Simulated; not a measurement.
# What went wrong? glassy 69GeO2-31ZnO (mol %) (78 atoms)

Program: an electronic-structure code. The cell: 20 Ge, 9 Zn and 49 O.

The input, input.yaml:

```yaml
crystal:
  lattice:
    - [10.46827, 0.0, 0.0]
    - [0.0, 10.46827, 0.0]
    - [0.0, 0.0, 10.46827]
  atoms:
    - { symbol: Ge, position: [0.43747, 0.06195, 0.31239] }
    - { symbol: Ge, position: [0.78025, 0.37304, 0.64663] }
    - { symbol: Ge, position: [0.51455, 0.34224, 0.83452] }
    - { symbol: Ge, position: [0.61642, 0.02272, 0.53251] }
    - { symbol: Ge, position: [0.17979, 0.0398, 0.51008] }
    - { symbol: Ge, position: [0.10667, 0.957, 0.20307] }
    - { symbol: Ge, position: [0.69597, 0.95819, 0.16484] }
    - { symbol: Ge, position: [0.23192, 0.36406, 0.89517] }
    - { symbol: Ge, position: [0.01252, 0.70082, 0.32003] }
    - { symbol: Ge, position: [0.13588, 0.35975, 0.58066] }
    - { symbol: Ge, position: [0.37894, 0.35341, 0.19259] }
    - { symbol: Ge, position: [0.74278, 0.27436, 0.06455] }
    - { symbol: Ge, position: [0.73837, 0.67362, 0.70445] }
    - { symbol: Ge, position: [0.28689, 0.55763, 0.3889] }
    - { symbol: Ge, position: [0.62318, 0.7204, 0.99285] }
    - { symbol: Ge, position: [0.40032, 0.06256, 0.76578] }
    - { symbol: Ge, position: [0.01268, 0.15743, 0.96736] }
    - { symbol: Ge, position: [0.35029, 0.8743, 0.02735] }
    [... 54 atom lines left out ...]
    - { symbol: O, position: [0.76269, 0.34616, 0.2132] }
    - { symbol: O, position: [0.15384, 0.22074, 0.92262] }
    - { symbol: O, position: [0.53173, 0.97694, 0.20314] }
    - { symbol: O, position: [0.03464, 0.8098, 0.20486] }
    - { symbol: O, position: [0.70802, 0.11592, 0.10936] }
    - { symbol: O, position: [0.74489, 0.37982, 0.48488] }
kpoints:
  mp_grid: { grid: [1, 1, 1] }
hamiltonian:
  xc: pbe
scf:
  occupations: { method: fixed }
  max_iter: 75
output:
  forces: true
magnetization:
  spin_polarized: true
  initial_magnetization: 1
```

Run with:

```console
$ dft run input.yaml --threads 4 --pin off --max-ram 8192MiB --backend cpu --events-out ev --progress --plain --runs-dir out
```

The log of the run:

```text
Error: inconsistent input (scf.occupations.method, magnetization): a σ = 0 step fill (method: fixed, or a smearing width below the step floor) with no hard lock on the total moment puts the same N_el/2 bands in each spin channel, which gives a total moment of zero, but the starting moments sum to +1.0000 μB; [...]
```

Elapsed: 0.04 s, on 4 threads of Arm Neoverse V2, shared host; peak memory 0.14 GiB.

Q: Name the fault and the fix.

An impossible spin: magnetization = {"spin_polarized": true, "initial_magnetization": 1}.

The fix is to take out magnetization.

The program refused it before any cycle.

[Logs are printed without paths, hosts, clocks, repeated set-up lines and the standing remarks that a program may print on its own settings, such as how far it seeks lower states.]

[Hosts, paths, dates, database ids (printed as entryN), source tags and the programs' standing remarks are cut or masked in the printed files.]
